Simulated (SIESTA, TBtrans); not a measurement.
# 7 layers of LiF(001) between ordered CoFe, Fe at both faces (100) leads (relaxed at zero bias, lead layers held): electron transport, part 4 of 5

Which level of theory is enough for the transmission of 7 layers of LiF(001) between ordered CoFe, Fe at both faces (100) leads (relaxed at zero bias, lead layers held)? The current runs along the third cell vector; the first and last atoms are layers of the leads.

SIESTA 5.4.2 and TBtrans 5.4.2; PBE, numerical atomic orbitals (DZP), PseudoDojo norm-conserving files converted to PSML; other levels are named step by step (the session's first sound run).

So far. Step 3 (One principal layer of the lead): SIESTA lists orbital radii in bohr. The longest on the lead's atoms, 6.58 bohr, is 3.48 Å, so two such orbitals overlap up to 6.96 Å; the nearest atoms of layers two apart are 10.20 Å apart. The projectors of the pseudopotentials let the Hamiltonian reach a little farther than the overlap. Step 4 (Self-consistent junction, 0 V, case PBE, DZP, periodic): This run is periodic; the leads' self-energies come in only at the next step.

## 5. Transmission at zero bias, case PBE, DZP, periodic

This step: PBE, numerical atomic orbitals (DZP), PseudoDojo norm-conserving files converted to PSML; Hamiltonian of the periodic cell between leads' self-energies (TBtrans 5.4.2).

T(E) comes from the Green function of the saved Hamiltonian with both leads attached, energy by energy.

Input file TBT.fdf:

```
TS.Voltage 0 eV
TBT.HS DEV.TSHS
%block TBT.k
  18 0 0 0.0
  0 18 0 0.0
  0 0 1 0.0
%endblock TBT.k
%block TBT.Contour.line
  from -1.02 eV to 1.02 eV
  delta 0.04 eV
  method mid-rule
%endblock TBT.Contour.line
TBT.T.Bulk true
TBT.DOS.Gf true
TBT.T.Eig 0
TBT.Elecs.Eta 0.0001 eV
%include DEV.fdf
```

On the command line:

```bash
$ OMP_NUM_THREADS=1 mpirun -n 4 tbtrans TBT.fdf > periodic.tbt0.out
```

What it wrote:

```text
[set-up: chosen lines alone; mixer, timer, moment and ruler lines and repeats of a warning are left out throughout]
                           *  WELCOME TO TBtrans  *
reinit: Reading from file TBT.fdf
reinit: System Label: DEV
tbt: Number of transport k-points = 164
tbt: Electronic temperature (reference)             =  300.0000 K
tbt: No applied bias
tbt:           >> Electrodes <<
tbt: >> Left
tbt:   Chemical shift                               =    0.000000 eV
tbt:   Electronic temperature                       =  300.000000 K
tbt:   Electrode self-energy imaginary Eta          =  0.1000E-03 eV
tbt: >> Right
tbt:   Chemical shift                               =    0.000000 eV
tbt:   Electronic temperature                       =  300.000000 K
tbt:   Electrode self-energy imaginary Eta          =  0.1000E-03 eV
ts:              >> TBtrans contour <<
 Left principal cell is perfect!
 Right principal cell is perfect!
Region (19): [A]-device
  [ 7 -- 25 ]
  [ 1 -- 6 ]
  [ 26 -- 31 ]
  [ 22 -- 25 ]
Region (4): [TRI] device region
tbt: [memory] sum of electrode and sparse: 11.808 MB
tbt: Estimated file size of DEV.TBT_UP.nc: 14.656 MB
[...]
Currents (ensure entire Fermi function window):
Left -> Right, V [V] / I [A]:  0.00000     V /  0.00000     A
Left -> Right, V [V] / P [W]:  0.00000     V /  0.00000     W
[...]
tbt: Estimated file size of DEV.TBT_DN.nc: 14.656 MB
[...]
Currents (ensure entire Fermi function window):
Left -> Right, V [V] / I [A]:  0.00000     V /  0.00000     A
Left -> Right, V [V] / P [W]:  0.00000     V /  0.00000     W
```

It took 10 min on 4 MPI ranks of Arm Neoverse V2, shared host; peak memory 0.31 GiB.

Numbers from this step:

```
transmission of spin up   : 1.09e-7
transmission of spin down : 1.66e-6
open channels, spin up    : 1.157
open channels, spin down  : 0.7736
conductance               : 1.07e-6 G₀
conductance per area      : 1.02e9 S/m²
```

Each spin. Table of transmission by energy, zero at the Fermi level:

| energy (eV) | up | down |
| --- | --- | --- |
| -1.000 | 1.0e-8 | 2.6e-7 |
| -0.960 | 1.0e-8 | 3.3e-7 |
| -0.880 | 1.0e-8 | 2.1e-7 |
| -0.840 | 1.2e-8 | 7.0e-8 |
| -0.800 | 1.2e-8 | 5.6e-8 |
| -0.720 | 1.9e-8 | 3.3e-8 |
| -0.680 | 4.1e-6 | 3.7e-8 |
| -0.640 | 2.7e-8 | 7.0e-8 |
| -0.560 | 4.1e-8 | 1.7e-8 |
| -0.520 | 4.4e-8 | 1.1e-8 |
| -0.440 | 5.8e-8 | 8.6e-9 |
| -0.400 | 7.6e-8 | 1.4e-8 |
| -0.360 | 6.6e-8 | 2.9e-8 |
| -0.280 | 7.5e-8 | 4.5e-8 |
| -0.240 | 7.7e-8 | 6.8e-8 |
| -0.200 | 8.0e-8 | 9.8e-8 |
| -0.120 | 9.5e-8 | 9.2e-7 |
| -0.080 | 1.0e-7 | 1.4e-6 |
| -0.040 | 1.1e-7 | 2.2e-6 |
| 0.000 | 1.1e-7 | 1.7e-6 |
| 0.040 | 1.1e-7 | 1.7e-6 |
| 0.080 | 1.3e-6 | 3.2e-6 |
| 0.120 | 1.2e-7 | 8.5e-6 |
| 0.200 | 1.3e-7 | 3.3e-6 |
| 0.240 | 1.3e-7 | 3.0e-6 |
| 0.280 | 1.3e-7 | 2.5e-6 |
| 0.360 | 1.4e-7 | 1.8e-6 |
| 0.400 | 1.5e-7 | 2.1e-6 |
| 0.440 | 1.5e-7 | 1.3e-6 |
| 0.520 | 1.5e-7 | 1.6e-6 |
| 0.560 | 1.6e-7 | 1.5e-6 |
| 0.640 | 1.6e-7 | 2.1e-6 |
| 0.680 | 1.6e-7 | 2.4e-6 |
| 0.720 | 1.6e-7 | 9.6e-6 |
| 0.800 | 1.7e-7 | 1.5e-6 |
| 0.840 | 1.7e-7 | 1.2e-6 |
| 0.880 | 1.7e-7 | 1.1e-6 |
| 0.960 | 1.8e-7 | 8.6e-7 |
| 1.000 | 1.8e-7 | 9.2e-7 |

At the mean Fermi level; k in fractions of b1, b2. Transmission by k, spin up, the first 40 of 164 rows:

| k1 | k2 | weight | t |
| --- | --- | --- | --- |
| -0.4444 | 0 | 0.006173 | 1.31e-7 |
| -0.3889 | 0 | 0.006173 | 3.40e-9 |
| -0.3333 | 0 | 0.006173 | 8.35e-8 |
| -0.2778 | 0 | 0.006173 | 2.86e-7 |
| -0.2222 | 0 | 0.006173 | 6.36e-7 |
| -0.1667 | 0 | 0.006173 | 2.81e-7 |
| -0.1111 | 0 | 0.006173 | 1.25e-7 |
| -0.05556 | 0 | 0.006173 | 5.34e-7 |
| 0 | 0 | 0.003086 | 5.45e-7 |
| 0.5 | 0 | 0.003086 | 3.85e-16 |
| -0.4444 | 0.05556 | 0.006173 | 7.88e-8 |
| -0.3889 | 0.05556 | 0.006173 | 7.60e-9 |
| -0.3333 | 0.05556 | 0.006173 | 7.84e-8 |
| -0.2778 | 0.05556 | 0.006173 | 2.32e-7 |
| -0.2222 | 0.05556 | 0.006173 | 5.95e-7 |
| -0.1667 | 0.05556 | 0.006173 | 5.00e-7 |
| -0.1111 | 0.05556 | 0.006173 | 1.23e-8 |
| -0.05556 | 0.05556 | 0.006173 | 4.06e-7 |
| 0 | 0.05556 | 0.006173 | 5.34e-7 |
| 0.05556 | 0.05556 | 0.006173 | 4.06e-7 |
| 0.1111 | 0.05556 | 0.006173 | 1.23e-8 |
| 0.1667 | 0.05556 | 0.006173 | 5.00e-7 |
| 0.2222 | 0.05556 | 0.006173 | 5.95e-7 |
| 0.2778 | 0.05556 | 0.006173 | 2.32e-7 |
| 0.3333 | 0.05556 | 0.006173 | 7.84e-8 |
| 0.3889 | 0.05556 | 0.006173 | 7.60e-9 |
| 0.4444 | 0.05556 | 0.006173 | 7.88e-8 |
| 0.5 | 0.05556 | 0.006173 | 2.49e-7 |
| -0.4444 | 0.1111 | 0.006173 | 1.45e-8 |
| -0.3889 | 0.1111 | 0.006173 | 3.88e-9 |
| -0.3333 | 0.1111 | 0.006173 | 2.31e-8 |
| -0.2778 | 0.1111 | 0.006173 | 1.38e-8 |
| -0.2222 | 0.1111 | 0.006173 | 3.12e-7 |
| -0.1667 | 0.1111 | 0.006173 | 7.25e-7 |
| -0.1111 | 0.1111 | 0.006173 | 3.34e-7 |
| -0.05556 | 0.1111 | 0.006173 | 1.23e-8 |
| 0 | 0.1111 | 0.006173 | 1.25e-7 |
| 0.05556 | 0.1111 | 0.006173 | 1.23e-8 |
| 0.1111 | 0.1111 | 0.006173 | 3.34e-7 |
| 0.1667 | 0.1111 | 0.006173 | 7.25e-7 |

Mulliken DOS an atom, spin up over height of the atomic layer and energy from the Fermi level.

log10 of the mean of each cell in states/eV; the least values stand at a floor. Values, 12 rows by 12 columns:
```
-0.7 -0.8 -1.7 -3.5 -3.4 -5.8 -3.5 -3.0 -1.7 -0.8 -0.9 -0.8
-0.7 -0.9 -1.7 -3.5 -3.4 -5.8 -3.5 -3.1 -1.8 -0.8 -0.9 -0.9
-0.8 -0.8 -1.7 -3.4 -3.4 -5.8 -3.5 -3.2 -1.7 -0.8 -0.9 -0.9
-0.8 -0.8 -1.7 -3.4 -3.5 -5.8 -3.5 -3.2 -1.7 -0.8 -0.9 -0.9
-0.8 -0.8 -1.7 -3.3 -3.5 -5.8 -3.5 -3.3 -1.8 -0.8 -0.9 -0.9
-0.7 -0.9 -1.8 -3.3 -3.5 -5.8 -3.0 -2.6 -1.1 -0.3 -0.5 -0.4
-0.7 -0.9 -1.8 -3.2 -3.5 -5.8 -3.5 -3.3 -1.8 -0.8 -0.9 -0.8
-0.8 -0.9 -1.8 -3.2 -3.6 -5.8 -3.6 -3.4 -1.8 -0.9 -0.9 -0.9
-0.7 -0.8 -1.8 -3.1 -3.6 -5.8 -3.6 -3.4 -1.9 -0.8 -0.9 -0.9
-0.6 -0.7 -1.5 -2.6 -3.0 -5.8 -3.6 -3.4 -1.9 -0.9 -0.8 -0.8
-0.6 -0.7 -1.5 -2.6 -3.1 -5.8 -3.7 -3.4 -1.9 -0.9 -0.8 -0.8
-0.6 -0.8 -2.1 -3.1 -4.1 -5.8 -3.9 -3.4 -2.0 -0.8 -0.6 -0.6
```
Columns: height of the atomic layer (Å) from 9.31 to 30.4 (not evenly spaced); rows upwards: energy from the Fermi level (eV) from -1 to 1.

At the mean Fermi level; k in fractions of b1, b2. Transmission by k, spin down, the first 40 of 164 rows:

| k1 | k2 | weight | t |
| --- | --- | --- | --- |
| -0.4444 | 0 | 0.006173 | 4.58e-7 |
| -0.3889 | 0 | 0.006173 | 2.94e-6 |
| -0.3333 | 0 | 0.006173 | 1.57e-6 |
| -0.2778 | 0 | 0.006173 | 4.49e-12 |
| -0.2222 | 0 | 0.006173 | 1.87e-11 |
| -0.1667 | 0 | 0.006173 | 2.64e-5 |
| -0.1111 | 0 | 0.006173 | 1.08e-5 |
| -0.05556 | 0 | 0.006173 | 3.42e-7 |
| 0 | 0 | 0.003086 | 9.44e-13 |
| 0.5 | 0 | 0.003086 | 2.58e-6 |
| -0.4444 | 0.05556 | 0.006173 | 3.01e-7 |
| -0.3889 | 0.05556 | 0.006173 | 2.98e-6 |
| -0.3333 | 0.05556 | 0.006173 | 6.44e-7 |
| -0.2778 | 0.05556 | 0.006173 | 1.30e-12 |
| -0.2222 | 0.05556 | 0.006173 | 3.41e-12 |
| -0.1667 | 0.05556 | 0.006173 | 3.03e-5 |
| -0.1111 | 0.05556 | 0.006173 | 4.22e-6 |
| -0.05556 | 0.05556 | 0.006173 | 1.14e-11 |
| 0 | 0.05556 | 0.006173 | 3.42e-7 |
| 0.05556 | 0.05556 | 0.006173 | 1.14e-11 |
| 0.1111 | 0.05556 | 0.006173 | 4.22e-6 |
| 0.1667 | 0.05556 | 0.006173 | 3.03e-5 |
| 0.2222 | 0.05556 | 0.006173 | 3.41e-12 |
| 0.2778 | 0.05556 | 0.006173 | 1.30e-12 |
| 0.3333 | 0.05556 | 0.006173 | 6.44e-7 |
| 0.3889 | 0.05556 | 0.006173 | 2.98e-6 |
| 0.4444 | 0.05556 | 0.006173 | 3.01e-7 |
| 0.5 | 0.05556 | 0.006173 | 1.80e-6 |
| -0.4444 | 0.1111 | 0.006173 | 4.44e-8 |
| -0.3889 | 0.1111 | 0.006173 | 1.59e-6 |
| -0.3333 | 0.1111 | 0.006173 | 3.74e-6 |
| -0.2778 | 0.1111 | 0.006173 | 7.19e-13 |
| -0.2222 | 0.1111 | 0.006173 | 3.66e-12 |
| -0.1667 | 0.1111 | 0.006173 | 3.75e-7 |
| -0.1111 | 0.1111 | 0.006173 | 9.34e-12 |
| -0.05556 | 0.1111 | 0.006173 | 4.22e-6 |
| 0 | 0.1111 | 0.006173 | 1.08e-5 |
| 0.05556 | 0.1111 | 0.006173 | 4.22e-6 |
| 0.1111 | 0.1111 | 0.006173 | 9.34e-12 |
| 0.1667 | 0.1111 | 0.006173 | 3.75e-7 |

Mulliken DOS an atom, spin down over height of the atomic layer and energy from the Fermi level.

log10 of the mean of each cell in states/eV; the least values stand at a floor. Values, 12 rows by 12 columns:
```
 0.1  0.1 -1.7 -2.5 -3.4 -4.3 -3.2 -2.7 -1.6  0.2  0.2  0.2
 0.2  0.1 -1.6 -2.5 -3.6 -4.3 -3.3 -2.6 -1.5  0.1  0.3  0.2
 0.4  0.2 -1.6 -2.5 -3.8 -4.3 -3.5 -2.8 -1.4  0.4  0.8  0.3
 0.1  0.0 -1.8 -2.8 -3.8 -4.3 -3.5 -3.0 -1.7  0.0  0.1  0.3
-0.1  0.0 -1.8 -2.9 -3.8 -4.3 -3.6 -3.4 -1.4  0.3  0.0  0.2
-0.4  0.0 -1.8 -3.0 -3.9 -4.3 -3.8 -3.6 -1.9 -0.2 -0.6 -0.1
-0.2  1.1 -1.1 -4.1 -4.3 -4.3 -4.3 -4.1 -1.8  0.3 -0.8 -0.5
-1.4 -0.8 -2.8 -4.3 -4.3 -4.3 -4.3 -4.3 -2.7 -0.7 -1.4 -1.0
-1.7 -1.1 -2.9 -4.3 -4.3 -4.3 -4.3 -4.0 -2.2 -0.5 -1.5 -0.8
-1.3 -1.1 -2.1 -4.2 -4.3 -4.3 -4.3 -4.2 -2.1 -1.0 -1.4 -1.2
-0.6 -0.9 -2.0 -4.0 -4.3 -4.3 -4.3 -3.8 -1.7 -0.6 -0.6 -0.8
-0.2 -0.6 -1.8 -3.4 -4.3 -4.3 -4.3 -3.7 -2.2 -0.7 -0.3 -1.0
```
Columns: height of the atomic layer (Å) from 9.31 to 30.4 (not evenly spaced); rows upwards: energy from the Fermi level (eV) from -1 to 1.

Each spin. Table of open channels of the lead by energy, zero at the Fermi level:

| energy (eV) | up | down |
| --- | --- | --- |
| -1.000 | 1.20 | 0.986 |
| -0.960 | 1.09 | 0.937 |
| -0.880 | 0.947 | 0.838 |
| -0.840 | 0.904 | 0.838 |
| -0.800 | 0.928 | 0.875 |
| -0.720 | 0.941 | 0.567 |
| -0.680 | 0.941 | 0.320 |
| -0.640 | 0.966 | 0.283 |
| -0.560 | 0.978 | 0.185 |
| -0.520 | 0.978 | 0.173 |
| -0.440 | 1.00 | 0.160 |
| -0.400 | 1.03 | 0.222 |
| -0.360 | 1.07 | 0.213 |
| -0.280 | 1.11 | 0.213 |
| -0.240 | 1.11 | 0.299 |
| -0.200 | 1.07 | 0.336 |
| -0.120 | 1.14 | 0.447 |
| -0.080 | 1.16 | 0.570 |
| -0.040 | 1.13 | 0.595 |
| 0.000 | 1.16 | 0.774 |
| 0.040 | 1.16 | 0.866 |
| 0.080 | 1.16 | 1.09 |
| 0.120 | 1.17 | 1.34 |
| 0.200 | 1.14 | 1.83 |
| 0.240 | 1.19 | 2.01 |
| 0.280 | 1.19 | 2.08 |
| 0.360 | 1.19 | 2.34 |
| 0.400 | 1.24 | 2.44 |
| 0.440 | 1.24 | 2.45 |
| 0.520 | 1.22 | 2.43 |
| 0.560 | 1.19 | 2.46 |
| 0.640 | 1.24 | 2.31 |
| 0.680 | 1.23 | 2.22 |
| 0.720 | 1.23 | 2.22 |
| 0.800 | 1.23 | 2.32 |
| 0.840 | 1.23 | 2.06 |
| 0.880 | 1.21 | 2.00 |
| 0.960 | 1.23 | 1.73 |
| 1.000 | 1.23 | 1.66 |

Each spin; device region. Table of density of states by energy, zero at the Fermi level; read off at these points; values in states/eV:

| energy (eV) | up | down |
| --- | --- | --- |
| -1.000 | 1.36 | 1.77 |
| -0.920 | 1.01 | 1.60 |
| -0.800 | 0.784 | 1.08 |
| -0.720 | 0.794 | 0.564 |
| -0.680 | 2.41 | 0.445 |
| -0.600 | 0.798 | 0.289 |
| -0.520 | 0.777 | 0.248 |
| -0.440 | 0.790 | 0.224 |
| -0.320 | 0.746 | 0.299 |
| -0.240 | 0.778 | 0.447 |
| -0.160 | 0.799 | 1.25 |
| -0.040 | 0.843 | 3.74 |
| 0.000 | 0.860 | 1.73 |
| 0.040 | 0.858 | 2.58 |
| 0.080 | 4.52 | 2.72 |
| 0.160 | 0.801 | 4.61 |
| 0.240 | 0.818 | 4.82 |
| 0.320 | 0.810 | 5.06 |
| 0.440 | 0.840 | 6.43 |
| 0.520 | 0.791 | 8.02 |
| 0.600 | 0.816 | 35.6 |
| 0.720 | 0.816 | 11.0 |
| 0.800 | 0.824 | 8.88 |
| 0.920 | 0.871 | 7.27 |
| 1.000 | 0.833 | 8.68 |

The conductance is 1.1e-6 G0. That is a thermal mean; T at the Fermi level itself gives 8.8e-7 G0, and T(E) is not smooth near it. By hand: With G0 = 2e²/h = 77.48 µS, G = 1.1e-6 × 77.48 µS = 8.3e-5 µS, a resistance of 12.0 GΩ a cell. Per area that is a resistance of 981 Ω µm². The largest transmission for spin up lies at k = (-0.17, 0.11), 7.3e-7. The largest transmission for spin down lies at k = (-0.17, 0.06), 3.0e-5.

## 6. Self-consistent junction, 0 V, case basis SZP

This step: PBE, numerical atomic orbitals (SZP), PseudoDojo norm-conserving files converted to PSML; periodic run of the junction (SIESTA 5.4.2).

Changed here: basis SZP. A smaller basis is cheaper as a rule and a larger one more complete; the conductance shows what that is worth. The electrode was run again at this level first.

Input file DEV.fdf:

```
SystemLabel DEV
NumberOfAtoms 31
NumberOfSpecies 4
%block ChemicalSpeciesLabel
  1 27 Co
  2 26 Fe
  3 9 F
  4 3 Li
%endblock ChemicalSpeciesLabel
LatticeConstant 1.0 Ang
%block LatticeVectors
  2.857000 0.000000 0.000000
  0.000000 2.857000 0.000000
  0.000000 0.000000 39.656000
%endblock LatticeVectors
AtomicCoordinatesFormat Ang
%block AtomicCoordinatesAndAtomicSpecies
  0.000000 0.000000 0.714250 1
  1.428500 1.428500 2.142750 2
  0.000000 0.000000 3.571250 1
  1.428500 1.428500 4.999750 2
  0.000000 0.000000 6.428250 1
  1.428500 1.428500 7.856750 2
  0.000000 0.000000 9.305925 1
  1.428500 1.428500 10.656162 2
  1.428500 1.428500 12.989526 3
  0.000000 0.000000 12.946276 4
  0.000000 0.000000 15.014522 3
  1.428500 1.428500 15.018826 4
  1.428500 1.428500 17.063892 3
  0.000000 0.000000 17.064147 4
  0.000000 0.000000 19.113675 3
  1.428500 1.428500 19.113815 4
  1.428500 1.428500 21.163498 3
  0.000000 0.000000 21.163318 4
  0.000000 0.000000 23.212998 3
  1.428500 1.428500 23.208775 4
  1.428500 1.428500 25.237654 3
  0.000000 0.000000 25.281246 4
  1.428500 1.428500 27.571041 2
  0.000000 0.000000 28.922960 1
  1.428500 1.428500 30.382548 2
  0.000000 0.000000 31.799250 1
  1.428500 1.428500 33.227750 2
  0.000000 0.000000 34.656250 1
  1.428500 1.428500 36.084750 2
  0.000000 0.000000 37.513250 1
  1.428500 1.428500 38.941750 2
%endblock AtomicCoordinatesAndAtomicSpecies
%block DM.InitSpin
  1 1.80
  2 2.60
  3 1.80
  4 2.60
  5 1.80
  6 2.60
  7 1.80
  8 2.60
  23 2.60
  24 1.80
  25 2.60
  26 1.80
  27 2.60
  28 1.80
  29 2.60
  30 1.80
  31 2.60
%endblock DM.InitSpin
XC.Functional GGA
XC.Authors PBE
PAO.BasisSize SZP
PAO.EnergyShift 0.01 Ry
PAO.SplitNorm 0.15
Mesh.Cutoff 300 Ry
ElectronicTemperature 300 K
Spin polarized
MaxSCFIterations 200
SCF.MustConverge true
SCF.DM.Tolerance 0.0001
SCF.H.Tolerance 0.001 eV
SCF.Mixer.Method Pulay
SCF.Mixer.Weight 0.05
SCF.Mixer.History 10
WriteMullikenPop 1
PAO.Polarization.NonPerturbative true
%block kgrid.MonkhorstPack
  10 0 0 0.0
  0 10 0 0.0
  0 0 2 0.0
%endblock kgrid.MonkhorstPack
%block TS.Elecs
  Left
  Right
%endblock TS.Elecs
%block TS.Elec.Left
  HS ELEC.TSHS
  DM-init bulk
  chemical-potential Left
  semi-inf-direction -A3
  electrode-position 1
  bulk true
  Eta 0.0001 eV
  Out-of-core false
  tbt.Out-of-core false
%endblock TS.Elec.Left
%block TS.Elec.Right
  HS ELEC.TSHS
  DM-init bulk
  chemical-potential Right
  semi-inf-direction +A3
  electrode-position end -1
  bulk true
  Eta 0.0001 eV
  Out-of-core false
  tbt.Out-of-core false
%endblock TS.Elec.Right
%block TS.ChemPots
  Left
  Right
%endblock TS.ChemPots
%block TS.ChemPot.Left
  mu V/2
  contour.eq
    begin
      C-Left
      T-Left
    end
%endblock TS.ChemPot.Left
%block TS.Contour.C-Left
  part circle
  from -120.0 eV + V/2 to -10 kT + V/2
  points 40
  method g-legendre
%endblock TS.Contour.C-Left
%block TS.Contour.T-Left
  part tail
  from prev to inf
  points 10
  method g-fermi
%endblock TS.Contour.T-Left
%block TS.ChemPot.Right
  mu -V/2
  contour.eq
    begin
      C-Right
      T-Right
    end
%endblock TS.ChemPot.Right
%block TS.Contour.C-Right
  part circle
  from -120.0 eV - V/2 to -10 kT - V/2
  points 40
  method g-legendre
%endblock TS.Contour.C-Right
%block TS.Contour.T-Right
  part tail
  from prev to inf
  points 10
  method g-fermi
%endblock TS.Contour.T-Right
TS.Elecs.Neglect.Principal true
TS.Contours.Eq.Pole 2.5 eV
%block TS.Contours.nEq
  neq
%endblock TS.Contours.nEq
%block TS.Contour.nEq.neq
  part line
  from -|V|/2 - 5 kT to |V|/2 + 5 kT
  delta 0.02 eV
  method mid-rule
%endblock TS.Contour.nEq.neq
Diag.ParallelOverK true
SaveElectrostaticPotential true
DM.UseSaveDM true
SolutionMethod diagon
TS.HS.Save true
```

On the command line:

```bash
$ OMP_NUM_THREADS=1 mpirun -n 4 siesta DEV.fdf > szp.scf0.out
```

What it wrote:

```text
[...]
initatomlists: Number of atoms, orbitals, and projectors:     31   319   453
siesta: k-grid: Number of k-points = 116
Attempting to read DM from file... Failed...
InitMesh: MESH = 30 x 30 x 432 = 388800
[...]
iscf     Eharris(eV)        E_KS(eV)     FreeEng(eV)     dDmax    Ef(eV) dHmax(eV)
[...]
scf:   35   -70071.079177   -70071.079166   -70071.103435  0.000052 -4.517444  0.002145
   scf:   36   -70071.079195   -70071.079181   -70071.103435  0.000080 -4.517403  0.002326
   scf:   37   -70071.079186   -70071.079184   -70071.103436  0.000040 -4.517379  0.001957
   scf:   38   -70071.079204   -70071.079194   -70071.103436  0.000055 -4.517298  0.000620
[...]
SCF Convergence by DM+H criterion
max |DM_out - DM_in|         :     0.0000553930
max |H_out - H_in|      (eV) :     0.0006204035
SCF cycle converged after 38 iterations
siesta:         Total =  -70071.079194
siesta:         Fermi =      -4.517298
Job completed
```

Wall time 6.4 min (4 MPI ranks); peak memory 1.2 GiB.

This step gave:

```
free energy  : -70071.1034 eV
Fermi energy : -4.517 eV
orbitals     : 319
```

Mulliken moment by element, in μB:

| element | atoms | mean | spread (r.m.s.) | least | largest |
| --- | --- | --- | --- | --- | --- |
| Co | 8 | 1.77 | 0.01 | 1.75 | 1.78 |
| Fe | 9 | 3.00 | 0.10 | 2.94 | 3.19 |
| F | 7 | 0.01 | 0.01 | 0.00 | 0.03 |
| Li | 7 | -0.01 | 0.01 | -0.03 | 0.01 |

The atoms farthest from the mean of their element:

| atom | x, y, z (Å) | Mulliken moment (μB) |
| --- | --- | --- |
| Fe23 | 1.43, 1.43, 27.57 | 3.19 |
| Fe8 | 1.43, 1.43, 10.66 | 3.19 |
| Fe25 | 1.43, 1.43, 30.38 | 2.94 |
| Fe6 | 1.43, 1.43, 7.86 | 2.94 |
| Fe31 | 1.43, 1.43, 38.94 | 2.94 |
| Fe29 | 1.43, 1.43, 36.08 | 2.95 |
| Fe2 | 1.43, 1.43, 2.14 | 2.95 |
| Fe27 | 1.43, 1.43, 33.23 | 2.95 |

The largest force on an atom between the electrode layers is 0.35 eV/Å.

(Continued in part 5 of 5.)

[Logs are printed without paths, hosts, clocks, repeated set-up lines and the standing remarks that a program may print on its own settings, such as how far it seeks lower states.]

[Hosts, paths, dates, database ids (printed as entryN), source tags and the programs' standing remarks are cut or masked in the printed files.]

[The hand estimate by Mott's formula is printed only where it lies within 25 % of the full integral.]
